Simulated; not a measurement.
**SrBeBrN (built on the sites of a database entry of Sr2BrN): the cell at rest**

Wanted: the relaxed cell of SrBeBrN (built on the sites of a database entry of Sr2BrN).

Main program and level: unnamed code; DFT PBEsol, scalar-relativistic, plane waves, PAW.

Report form: the programs' logs are mostly left out.

The structure was built from a prototype and need not be the compound's stable phase.

**1. The starting structure**

It takes space group R3m (No. 160, trigonal). The conventional cell has a = 3.453 Å, b = 3.453 Å, c = 19.174 Å, α = 90.00°, β = 90.00°, γ = 120.00°. Nearest to Sr lie 3 N at 2.31 Å and 3 Br at 2.84 Å. Be has 3 N at 2.31 Å and 3 Br at 2.84 Å nearest. Nearest to Br lie 3 Be at 2.84 Å and 3 Sr at 2.84 Å. Nearest to N lie 3 Be at 2.31 Å and 3 Sr at 2.31 Å. Farther neighbours and most contacts between anions are not listed.

**2. A coarse first look**

A quick single point on a coarse mesh tells whether the cell has a gap and how far it is from rest, which sets the k mesh and smearing that follow.

Input file input.yaml:

```yaml
crystal:
  lattice:
    - [1.72636, 0.99671, 6.39139]
    - [-1.72636, 0.99671, 6.39139]
    - [0.0, -1.99343, 6.39139]
  atoms:
    - { symbol: Sr, position: [0.2277, 0.2277, 0.2277] }
    - { symbol: Be, position: [0.7723, 0.7723, 0.7723] }
    - { symbol: Br, position: [0.0, 0.0, 0.0] }
    - { symbol: "N", position: [0.5, 0.5, 0.5] }
kpoints:
  mp_grid: { grid: [6, 6, 6] }
hamiltonian:
  xc: pbesol
scf:
  occupations: { method: gaussian, width: 0.1 }
output:
  forces: true
  stress: true
  eigenvalues: true
```

Launch:

```bash
dft run input.yaml --threads 8 --pin off --max-ram 14336MiB --backend cpu --events-out ev --progress --plain --runs-dir out
```

It took 0.61 s on 8 threads of Arm Neoverse V2, shared host; peak memory 0.39 GiB.

This step gave:

| Quantity | Value |
| --- | --- |
| pressure | 6.222 GPa |
| gap on the k-mesh | 2.214 eV |
| volume per atom | 16.50 Å³ |
| direct gap on mesh | 2.239 eV |

The coarse mesh shows a gap of 2.21 eV and a pressure of 6.2 GPa.

**3. Coarse relaxation**

A rough relaxation comes first, because large forces or stress need no tight tolerances yet.

Changes to input.yaml since step 2:

```diff
@@ -20 +20,6 @@
   eigenvalues: true
+relax:
+  adjacent_minimum: "off"
+  f_tol: 0.05
+  max_steps: 80
+  cell: { stress_tol: 0.5 }
```

Wall time 4.4 s (8 threads); peak memory 0.44 GiB.

The steps of the relaxation:

| step | energy less that of the first step (eV) | largest force component (eV/Å) | pressure (GPa) | volume (Å³) |
| --- | --- | --- | --- | --- |
| 1 | 0.0000 | 4.1823 | 6.22 | 65.99 |
| 2 | -1.1520 | 2.0737 | -0.32 | 67.39 |
| 3 | -1.4412 | 0.3831 | -0.48 | 64.73 |
| 4 | -1.4516 | 0.2101 | -0.24 | 64.80 |
| 5 | -1.4612 | 0.1404 | 0.26 | 64.77 |
| 6 | -1.4639 | 0.0482 | 0.06 | 65.13 |
| 7* | -1.4639 | 0.0487 | 0.06 | 65.13 |

Relaxation steps marked * repeat the geometry before them on a plane-wave basis chosen anew for their cell, so energy and pressure can jump there.

Forces are held to the 6 operations that the run works with; a distortion that breaks them can't arise in this run.

| conventional cell, symmetrised | before | after | change |
| --- | --- | --- | --- |
| a (Å) | 3.453 | 3.379 | -2.1 % |
| b (Å) | 3.453 | 3.379 | -2.1 % |
| c (Å) | 19.174 | 19.760 | +3.1 % |
| volume (Å³/atom) | 16.50 | 16.28 | -1.3 % |

The atoms that moved most (Å, as changes of fractional coordinates times the final cell):

| atom | dx | dy | dz | length |
| --- | --- | --- | --- | --- |
| N4 | 0.000 | 0.000 | -0.387 | 0.387 |
| Be2 | 0.000 | 0.000 | 0.249 | 0.249 |
| Br3 | 0.000 | 0.000 | 0.171 | 0.171 |
| Sr1 | 0.000 | 0.000 | -0.032 | 0.032 |

Final coordinates:

```xyz
4
Lattice="1.6895 0.9755 6.5866 -1.6895 0.9755 6.5866 0.0000 -1.9509 6.5866" Properties=species:S:1:pos:R:3 pbc="T T T"
Sr    0.0000    0.0000    4.4668
Be    0.0000    0.0000   15.5092
Br    0.0000    0.0000    0.1710
N     0.0000    0.0000    9.4926
```

Numbers from this step:

- pressure: 0.06366 GPa
- gap on the k-mesh: 1.716 eV
- volume per atom: 16.28 Å³
- direct gap on mesh: 2.005 eV

In this step the volume went from 16.50 to 16.28 Å³/atom.

**4. Bringing the structure to rest**

Harmonic phonons are second derivatives at a point where the forces vanish, and they are wanted at zero stress, so atoms and cell are relaxed first.

Input file input.yaml:

```yaml
crystal:
  lattice:
    - [1.6895345172, 0.9754514907, 6.5866005495]
    - [-1.6895345172, 0.9754514907, 6.5866005495]
    - [0.0, -1.9509081342, 6.5865997864]
  atoms:
    - { symbol: Sr, position: [0.2260569828, 0.2260569828, 0.2260569828] }
    - { symbol: Be, position: [0.7848863471, 0.7848863471, 0.7848863471] }
    - { symbol: Br, position: [0.0086550078, 0.0086550078, 0.0086550078] }
    - { symbol: "N", position: [0.4804016623, 0.4804016623, 0.4804016623] }
kpoints:
  mp_grid: { grid: [9, 9, 9] }
hamiltonian:
  xc: pbesol
scf:
  occupations: { method: gaussian, width: 0.02 }
output:
  forces: true
  stress: true
  eigenvalues: true
  write_density: true
  write_potential: true
  elf: true
  volumetric_format: npy
relax:
  adjacent_minimum: "off"
  f_tol: 0.005
  max_steps: 80
  cell: { stress_tol: 0.05 }
```

Wall time 10 s (8 threads); peak memory 0.54 GiB; 74 s of CPU time.

The steps of the relaxation:

| step | energy less that of the first step (eV) | largest force component (eV/Å) | pressure (GPa) | volume (Å³) |
| --- | --- | --- | --- | --- |
| 1 | 0.0000 | 0.0495 | 0.03 | 65.13 |
| 2 | 0.0003 | 0.0590 | -0.20 | 65.25 |
| 3 | -0.0002 | 0.0173 | -0.02 | 65.14 |
| 4 | -0.0002 | 0.0210 | -0.02 | 65.18 |
| 5 | -0.0002 | 0.0068 | -0.01 | 65.17 |
| 6 | -0.0002 | 0.0037 | -0.02 | 65.19 |
| 7* | -0.0003 | 0.0036 | -0.01 | 65.19 |

Relaxation steps marked * repeat the geometry before them on a plane-wave basis chosen anew for their cell, so energy and pressure can jump there. Relaxation step 2 was tried and not accepted.

Forces are held to the 6 operations that the run works with; a distortion that breaks them can't arise in this run.

| conventional cell, symmetrised | before | after | change |
| --- | --- | --- | --- |
| a (Å) | 3.379 | 3.377 | -0.1 % |
| b (Å) | 3.379 | 3.377 | -0.1 % |
| c (Å) | 19.760 | 19.806 | +0.2 % |
| volume (Å³/atom) | 16.28 | 16.30 | +0.1 % |

The relaxed structure:

```xyz
4
Lattice="1.6883 0.9747 6.6022 -1.6883 0.9747 6.6022 0.0000 -1.9495 6.6022" Properties=species:S:1:pos:R:3 pbc="T T T"
Sr    0.0000    0.0000    4.4786
Be    0.0000    0.0000   15.5523
Br    0.0000    0.0000    0.1678
N     0.0000    0.0000    9.5110
```

Numbers from this step:

```
pressure           : -0.01400 GPa
gap on the k-mesh  : 1.719 eV
volume per atom    : 16.30 Å³
direct gap on mesh : 1.954 eV
```

Electrostatic potential energy in the ac plane of the conventional cell at fractional y = 0.333, with atoms of Sr and Be and Br and N within 0.2 Å of it. With pseudopotentials it is smooth inside the atoms' cores, unlike the true potential.

Ten even steps from '_' (-61 eV) to '@' (13 eV), each cell a mean:
```
@@@@@@@@@@@@@@@@@@@@@@@@@@@@
@@%%%%%%%%@@@@@@@@@@@@@@@@@@
%%######%%%%@@@@@@@@@@@@@@%%
@@@@%%%%@@@@@@%%######%%@@@@
@@@@@@@@@@@@@@++::....==%%@@
@@@@@@@@@@@@@@@@@@@@@@@@@@@@
@@@@@@@@@@@@@@@@@@@@@@@@@@@@
@@%%%%%%@@@@@@@@@@@@@@@@@@@@
@@@@@@@@@@@@@@@@@@@@@@@@@@@@
@@@@@@@@@@%%%%**++====**##%%
%%@@@@@@%%##++__________--##
@@@@@@@@@@@@%%##++++++**%%%%
@@@@@@@@@@@@@@@@@@@@@@@@@@@@
@@@@@@@@@@@@@@@@@@@@@@@@@@@@
@@@@@@@@@@@@@@%%######%%@@@@
@@@@@@@@@@%%**..______..==##
@@@@@@@@@@@@%%**==----++##%%
@@%%%%%%%%@@@@@@@@@@@@@@@@@@
%%######%%%%%%@@@@@@@@@@@@%%
@@@@@@@@@@@@@@@@@@@@@@@@@@@@
@@@@@@@@@@@@%%##**++++**%%@@
@@@@@@@@@@@@%%##++====**%%@@
@@@@@@@@@@@@@@@@@@@@@@@@@@@@
@@%%%%%%@@@@@@@@@@@@@@@@@@@@
```
Columns run along a (3.4 Å; values clipped at the 3rd and 97th percentile), rows up along c (19.8 Å), edges of the conventional cell, whose origin can differ from the input's. Atoms in or near the plane, at fractional coordinates: Sr at (0.67, 0.56), Be at (0.67, 0.12), Br at (0.67, 0.34), N at (0.67, 0.81).

ELF in the ac plane of the conventional cell at fractional y = 0.333, with atoms of Sr and Be and Br and N within 0.2 Å of it. It is the smooth field of the valence electrons, not physical close to the nuclei.

Ten even steps from '_' (0.02) to '@' (0.84), each cell a mean:
```
**########++--..______..--++
::::----::..______________..
==**##**++--....::----::....
::..::::::--++##%%%%%%%%**==
**--::--++##@@@@##==++%%@@%%
--::..::--==++****##****++==
==++++++==--..__________..::
%%@@@@@@@@##++::______..--**
**%%%%%%##++--..______..::==
....::::..::==**########++--
--..____::**@@@@**--++%%@@##
::==++==--::--++######**==::
##%%@@@@##++::..________::==
==++**++==::..............::
--..__..::++**##%%%%%%%%##++
##--..::**@@@@##--..::++@@@@
++::....==##@@@@##**##%%@@%%
::::::::::..::==++++++==--::
==++****==::..__________..::
::::::::::::::::::::::::::::
**************==..__..::++**
--------------..________::--
==========--::..______..::--
%%@@@@@@@@##++::______..==**
```
Columns run along a (3.4 Å), rows up along c (19.8 Å), edges of the conventional cell, whose origin can differ from the input's. Atoms in or near the plane, at fractional coordinates: Sr at (0.67, 0.56), Be at (0.67, 0.12), Br at (0.67, 0.34), N at (0.67, 0.81).

Valence density in the ac plane of the conventional cell at fractional y = 0.333, with atoms of Sr and Be and Br and N within 0.2 Å of it. It is the smooth field of the valence electrons, not physical close to the nuclei.

Values in e/Å³, 24 rows by 14 columns, each cell a mean:
```
0.3 0.3 0.4 0.4 0.3 0.2 0.1 0.1 0.1 0.1 0.1 0.1 0.1 0.2
0.2 0.2 0.3 0.3 0.2 0.1 0.1 0.1 0.0 0.0 0.0 0.0 0.1 0.1
0.3 0.5 0.6 0.5 0.4 0.2 0.2 0.1 0.1 0.1 0.1 0.1 0.1 0.2
0.2 0.2 0.2 0.2 0.2 0.3 0.4 0.7 1.1 1.3 1.2 0.8 0.5 0.3
0.3 0.2 0.1 0.2 0.2 0.4 0.7 1.7 2.7 3.2 3.0 2.1 1.0 0.5
0.1 0.1 0.1 0.1 0.1 0.2 0.2 0.4 0.5 0.6 0.6 0.4 0.3 0.2
0.1 0.2 0.2 0.2 0.2 0.1 0.1 0.1 0.1 0.1 0.1 0.1 0.1 0.1
0.4 0.5 0.6 0.5 0.4 0.3 0.2 0.1 0.1 0.1 0.1 0.1 0.2 0.2
0.3 0.3 0.4 0.4 0.3 0.2 0.2 0.1 0.1 0.1 0.1 0.1 0.1 0.2
0.1 0.1 0.1 0.1 0.1 0.2 0.4 0.9 1.2 1.4 1.3 1.0 0.6 0.3
0.3 0.1 0.1 0.1 0.2 0.5 1.3 2.4 2.5 2.1 2.3 2.5 1.7 0.8
0.2 0.2 0.2 0.2 0.2 0.3 0.4 0.8 1.1 1.3 1.2 0.9 0.5 0.3
0.3 0.4 0.5 0.4 0.3 0.2 0.1 0.1 0.1 0.1 0.1 0.1 0.1 0.2
0.1 0.2 0.2 0.2 0.2 0.1 0.1 0.1 0.1 0.1 0.1 0.1 0.1 0.1
0.1 0.1 0.1 0.1 0.1 0.2 0.3 0.5 0.6 0.6 0.6 0.5 0.4 0.2
0.3 0.2 0.1 0.1 0.2 0.5 0.9 1.1 0.8 0.5 0.6 1.0 1.0 0.7
0.2 0.1 0.1 0.1 0.2 0.4 0.6 0.9 0.9 0.9 0.9 0.9 0.7 0.5
0.2 0.2 0.2 0.2 0.2 0.1 0.2 0.2 0.2 0.2 0.2 0.2 0.2 0.2
0.4 0.5 0.6 0.5 0.4 0.2 0.1 0.1 0.1 0.1 0.1 0.1 0.1 0.2
0.2 0.3 0.3 0.3 0.3 0.2 0.1 0.1 0.1 0.1 0.1 0.1 0.1 0.2
0.3 0.3 0.3 0.3 0.3 0.3 0.2 0.2 0.2 0.1 0.1 0.2 0.2 0.2
0.1 0.1 0.1 0.1 0.1 0.1 0.1 0.1 0.1 0.1 0.1 0.1 0.1 0.1
0.1 0.2 0.2 0.2 0.2 0.1 0.1 0.1 0.1 0.1 0.1 0.1 0.1 0.1
0.4 0.5 0.6 0.5 0.4 0.3 0.2 0.1 0.1 0.1 0.1 0.1 0.2 0.3
```
Columns run along a (3.4 Å), rows up along c (19.8 Å), edges of the conventional cell, whose origin can differ from the input's. Atoms in or near the plane, at fractional coordinates: Sr at (0.67, 0.56), Be at (0.67, 0.12), Br at (0.67, 0.34), N at (0.67, 0.81).

In this step the volume went from 16.28 to 16.30 Å³/atom.

**5. Relaxing to small forces for the phonons**

Phonons need a cell at rest on their own settings, so the relaxation is repeated with tight tolerances on forces and stress on the k mesh and occupations of the first response run.

Input file input.yaml:

```yaml
crystal:
  lattice:
    - [1.6883103768, 0.9747447289, 6.6021566946]
    - [-1.6883103768, 0.9747447289, 6.6021566946]
    - [0.0, -1.9494946227, 6.602155932]
  atoms:
    - { symbol: Sr, position: [0.2261184193, 0.2261184193, 0.2261184193] }
    - { symbol: Be, position: [0.7852134189, 0.7852134189, 0.7852134189] }
    - { symbol: Br, position: [0.0084721707, 0.0084721707, 0.0084721707] }
    - { symbol: "N", position: [0.4801959912, 0.4801959912, 0.4801959912] }
kpoints:
  mp_grid: { grid: [9, 9, 9] }
hamiltonian:
  xc: pbesol
scf:
  occupations: { method: fixed }
output:
  forces: true
  stress: true
  eigenvalues: true
relax:
  adjacent_minimum: "off"
  f_tol: 0.001
  max_steps: 60
  cell: { stress_tol: 0.01 }
```

Wall time 10 s (8 threads); peak memory 0.53 GiB.

Little changed from the start: no atom moved by 0.005 Å and no cell edge by 0.1 %.

Numbers from this step:

* pressure: -9.21e-4 GPa
* gap on the k-mesh: 1.717 eV
* volume per atom: 16.29 Å³
* direct gap on mesh: 1.952 eV

The largest force component left is 0.48 meV/Å and the pressure is -0.001 GPa, within the tolerances set. The cell now holds 16.29 Å³/atom.

**6. Results**

| Property | Result |
| --- | --- |
| space group after relaxation (within 0.01 Å) | R3m |
| lattice constant a | 3.376 Å |
| lattice constant b | 3.376 Å |
| lattice constant c | 19.809 Å |
| volume per atom | 16.3 Å³ |
| gap on the k-mesh | 1.72 eV |

The largest force component left is 0.48 meV/Å and the pressure is -0.001 GPa, within the tolerances set. The cell now holds 16.29 Å³/atom. The relaxation keeps the symmetry of its start, so it says nothing on stability against lower symmetry. The starting cell was built on a prototype and not taken from a measurement, so the phase need not exist.

[Logs are printed without paths, hosts, clocks, repeated set-up lines and the standing remarks that a program may print on its own settings, such as how far it seeks lower states.]

[Hosts, paths, dates, database ids (printed as entryN), source tags and the programs' standing remarks are cut or masked in the printed files.]
